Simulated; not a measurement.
# Simulated STM of Ni monolayer on Fe(100), started antiferromagnetic, part 5 of 5

Wanted: filled- and empty-state images of Ni monolayer on Fe(100), started antiferromagnetic.

Plane-wave DFT, PBE, built-in PAW (the session's first sound run).

So far, work function, upper face (eV): step 2 (relaxation, PBE) 4.44; step 3 (images and spectra, PBE) 4.42; step 4 (another functional: hamiltonian.xc = "lda") 4.82; step 5 (another functional: hamiltonian.xc = "rpbe") 4.23.

### 7. Varying the input

Level of this step: plane-wave DFT, PBE, built-in PAW; Tersoff-Hamann images.

Another changed input: it repeats the earlier run that gave the images with accuracy to low; its output block differs too.

input.yaml

```yaml
crystal:
  lattice:
    - [4.058792924, 0.0, 0.0]
    - [0.0, 4.058792924, 0.0]
    - [0.0, 0.0, 24.1228181818]
  atoms:
    - { symbol: Fe, position: [0.0, 0.5, 0.3523634733], spin: 2.5 }
    - { symbol: Fe, position: [0.5, 0.0, 0.3523634733], spin: 2.5 }
    - { symbol: Fe, position: [0.0, 0.0, 0.4118507185], spin: 2.5 }
    - { symbol: Fe, position: [0.5, 0.5, 0.4118507185], spin: 2.5 }
    - { symbol: Fe, position: [0.0, 0.5, 0.4716009596], spin: 2.5 }
    - { symbol: Fe, position: [0.5, 0.0, 0.4716009596], spin: 2.5 }
    - { symbol: Fe, position: [0.0, 0.0, 0.5295573332], spin: 2.5 }
    - { symbol: Fe, position: [0.5, 0.5, 0.5295573341], spin: 2.5 }
    - { symbol: Fe, position: [0.0, 0.5, 0.589842815], spin: 2.5 }
    - { symbol: Fe, position: [0.5, 0.0, 0.589842815], spin: 2.5 }
    - { symbol: Ni, position: [0.0, 0.0, 0.6431824041], spin: 3.0 }
    - { symbol: Ni, position: [0.5, 0.5, 0.643182389], spin: -3.0 }
magnetization:
  spin_polarized: true
kpoints:
  mp_grid: { grid: [16, 16, 1] }
hamiltonian:
  xc: pbe
scf:
  occupations: { method: fermi_dirac, width: 0.05 }
  convergence: { dr2_threshold: 1.0e-09 }
  n_extra_bands: 25
efield:
  axis: 3
  dipole_correction: true
  ramp_position: 0.97
  ramp_width: 0.06
output:
  band_densities: [{ e_range: [-0.4, 0] }, { e_range: [0, 0.4] }]
  write_potential: true
  write_density: true
  volumetric_format: npy
accuracy: low
```

On the command line:

```
$ dft run input.yaml --threads 4 --pin off --max-ram 12288MiB --backend cpu --events-out ev --progress --plain --runs-dir out
```

Numbers of over 12 decimals in the logs are rounded to 6 here.

Log:

```text
[...]
Crystal: 12 atoms, lattice volume = 397.394 Å³
Basis set: ecut = 420 eV, 7809 PW (Γ)
Bands: 123, of which v1, the nominal top of the filled ones, is band 98 counted from 1 (97 counted from 0)
Symmetry: 8 space group operations
k-points: 45 of 256
[...]
Starting moments: Σ|m| = 31 μB on 12 of 12 sites
[...]
SCF iter   1: F=—  HF=-56477.550253 eV  |F-HF|=—  |Δ(HF+E_count)|=         —  Δρ=8.73e-2 (↑7.47e-2 ↓8.73e-2)  dr2=3.16e1  dr2_m=2.23e1  M=27.942 μB ∫|m|=28.238 μB  β_m=1.00  ethr=3.10e-3  p=-0.000 e·Å  D=-2.49e-7 V/Å  ΔV_dip=0.00 eV  dr2_dipole=5.59e-2  V_vac-E_F(+/−)=7.28/7.28 eV  ⟨swp⟩=8.3  Hψ=51824  notcnv=0  defer=51
[...]
SCF iter  18: F=-56479.540491 eV  HF=-56479.540491 eV  |F-HF|=7.35e-10  |Δ(HF+E_count)|=  6.33e-10  Δρ=1.92e-7 (↑9.90e-8 ↓1.92e-7)  dr2=3.46e-10  dr2_m=2.80e-11  M=28.004 μB ∫|m|=29.340 μB  ethr=1.00e-12  p=-0.050 e·Å  D=-2.26e-2 V/Å  ΔV_dip=0.54 eV  dr2_dipole=6.72e-12  V_vac-E_F(+/−)=4.42/3.88 eV  ⟨swp⟩=10.4  Hψ=42639  notcnv=0
SCF 1 converged in 18 iterations: F = -56479.540491 eV  dr2 = 3.46e-10
[...]
SCF converged after 18 iterations
Magnetization: 28.0044 μB (112.0022 up, 83.9978 down)
Absolute magnetization: 29.3415 μB (∫|ρ↑−ρ↓|, with the PAW one-centre terms)
[...]
Per-site moments (μB) at R_I (Å): [(2.988157, 1.025266), (2.988157, 1.025266), (2.471481, 1.025266), (2.471481, 1.025266), (2.475151, 1.016547), (2.475151, 1.016547), (2.453900, 1.016547), (2.453899, 1.016547), (2.715616, 0.991207), (2.715616, 0.991207), (0.900166, 0.991207), (0.900162, 0.991207)]
Free energy (F): -56479.540491 eV
[...]
Internal energy: -56479.439172 eV  (E = F + TS)
E sigma→0 (E₀):  -56479.489832 eV
Entropy (-TS):   -0.101319 eV (-8.443 meV/atom)
Fermi energy:    3.720727 eV
Dipole field:    D = -0.022568 V/Å  (p = -0.049563 e·Å, saw-weighted, corrected)
Work function:   Φ+ = 4.4242 eV   Φ− = 3.8798 eV
[...]
--- Band table (eV; the first three rows and the last of 90) ---
  k-point 0 ↑: bands = [... 94 lower, 2.5060, 2.5276, 2.5276, 2.6123, 2.6306, 2.6862, 2.7018, 2.7292, ... 21 higher]
  k-point 1 ↑: bands = [... 94 lower, 2.4277, 2.4707, 2.5337, 2.6218, 2.6804, 2.6915, 2.7020, 2.7121, ... 21 higher]
  k-point 2 ↑: bands = [... 94 lower, 2.3652, 2.4107, 2.5509, 2.5968, 2.6517, 2.6650, 2.6801, 2.7168, ... 21 higher]
  k-point 44 ↓: bands = [... 94 lower, 4.5729, 4.5729, 4.8480, 4.8480, 5.1238, 5.1238, 5.1355, 5.1355, ... 21 higher]
--- Band densities, each state counted as filled ---
  window                                       electrons  max residual (eV)  cut levels
  e_range: [-0.4, 0]                 2.644531 + 3.003906             5.6e-6           0
  e_range: [0, 0.4]                  0.914062 + 4.195312             4.7e-6           0
```

It took 4.8 min on 4 threads of Intel Xeon Platinum 8488C (Sapphire Rapids), shared host; peak memory 4.5 GiB; 19 min of CPU time.

```tsv
quantity	this run	earlier run	difference
work function, upper face (eV)	4.424	4.424	-1.2e-12
work function, lower face (eV)	3.880	3.880	1.1e-12
dipole along the normal (e·Å)	-0.04956	-0.04956	2.1e-13
total moment (μB)	28.00	28.00	-5.7e-14
decay constant at -0.4 V (Å⁻¹)	1.077	1.077	0
corrugation at -0.4 V, setpoint from 2.5 Å (Å)	0.1684	0.1684	0
corrugation at -0.4 V, setpoint from 2.5 Å, polarised tip (Å)	0.1693	0.1693	0
decay constant at +0.4 V (Å⁻¹)	1.152	1.152	0
corrugation at +0.4 V, setpoint from 2.5 Å (Å)	0.2661	0.2661	0
```

Nothing in the table moves by 0.01 in its unit (for the dipole 0.5 % and 5e-5 e·Å).

The change did no harm here.

### 8. Outcome

| Item | Value |
| --- | --- |
| work function | 4.42 eV |
| filled states, sample bias -0.05 V, setpoint the mean density at 2.5 Å | corrugation 0.20 Å, highest over Ni |
| filled states, sample bias -0.05 V, setpoint the mean density at 4 Å | corrugation 0.035 Å, highest over Ni |
| filled states, sample bias -0.4 V, setpoint the mean density at 2.5 Å | corrugation 0.17 Å, highest over Ni |
| filled states, sample bias -0.4 V, setpoint the mean density at 4 Å | corrugation 0.023 Å, highest over Ni |
| filled states, sample bias -1.2 V, setpoint the mean density at 2.5 Å | corrugation 0.14 Å, highest over Ni |
| filled states, sample bias -1.2 V, setpoint the mean density at 4 Å | corrugation 0.018 Å, highest over Ni |
| empty states, sample bias +0.05 V, setpoint the mean density at 2.5 Å | corrugation 0.24 Å, highest over Ni |
| empty states, sample bias +0.05 V, setpoint the mean density at 4 Å | corrugation 0.043 Å, highest over Ni |
| empty states, sample bias +0.4 V, setpoint the mean density at 2.5 Å | corrugation 0.27 Å, highest over Ni |
| empty states, sample bias +0.4 V, setpoint the mean density at 4 Å | corrugation 0.064 Å, highest over Ni |
| empty states, sample bias +1.2 V, setpoint the mean density at 2.5 Å | corrugation 0.23 Å, highest over Ni |
| empty states, sample bias +1.2 V, setpoint the mean density at 4 Å | corrugation 0.057 Å, highest over Ni |

The bright spots lie over Ni in the filled states and over Ni in the empty states, with corrugations from 0.018 to 0.27 Å. Between 3 and 5 Å the density falls as exp(−2κz) with κ from 1.08 to 1.15 Å⁻¹, so the current drops by a factor of 8.6 to 10 per ångström. A spin-polarised tip changes the corrugation; over all biases run the largest change is from 0.23 to 0.20 Å. Windows of 0.1 eV or less hold few states of the mesh, so their images are sensitive to sampling. The Tersoff-Hamann model takes an s-wave tip and leaves out forces between tip and sample. Images nearer than 3 Å are at the edge of what it can describe. The in-plane cell was held at the value typed in, not relaxed. The magnetic order is the one reached from the typed start; other orders were not compared.

[Logs are printed without paths, hosts, clocks, repeated set-up lines and the standing remarks that a program may print on its own settings, such as how far it seeks lower states.]

[Hosts, paths, dates, database ids (printed as entryN), source tags and the programs' standing remarks are cut or masked in the printed files.]
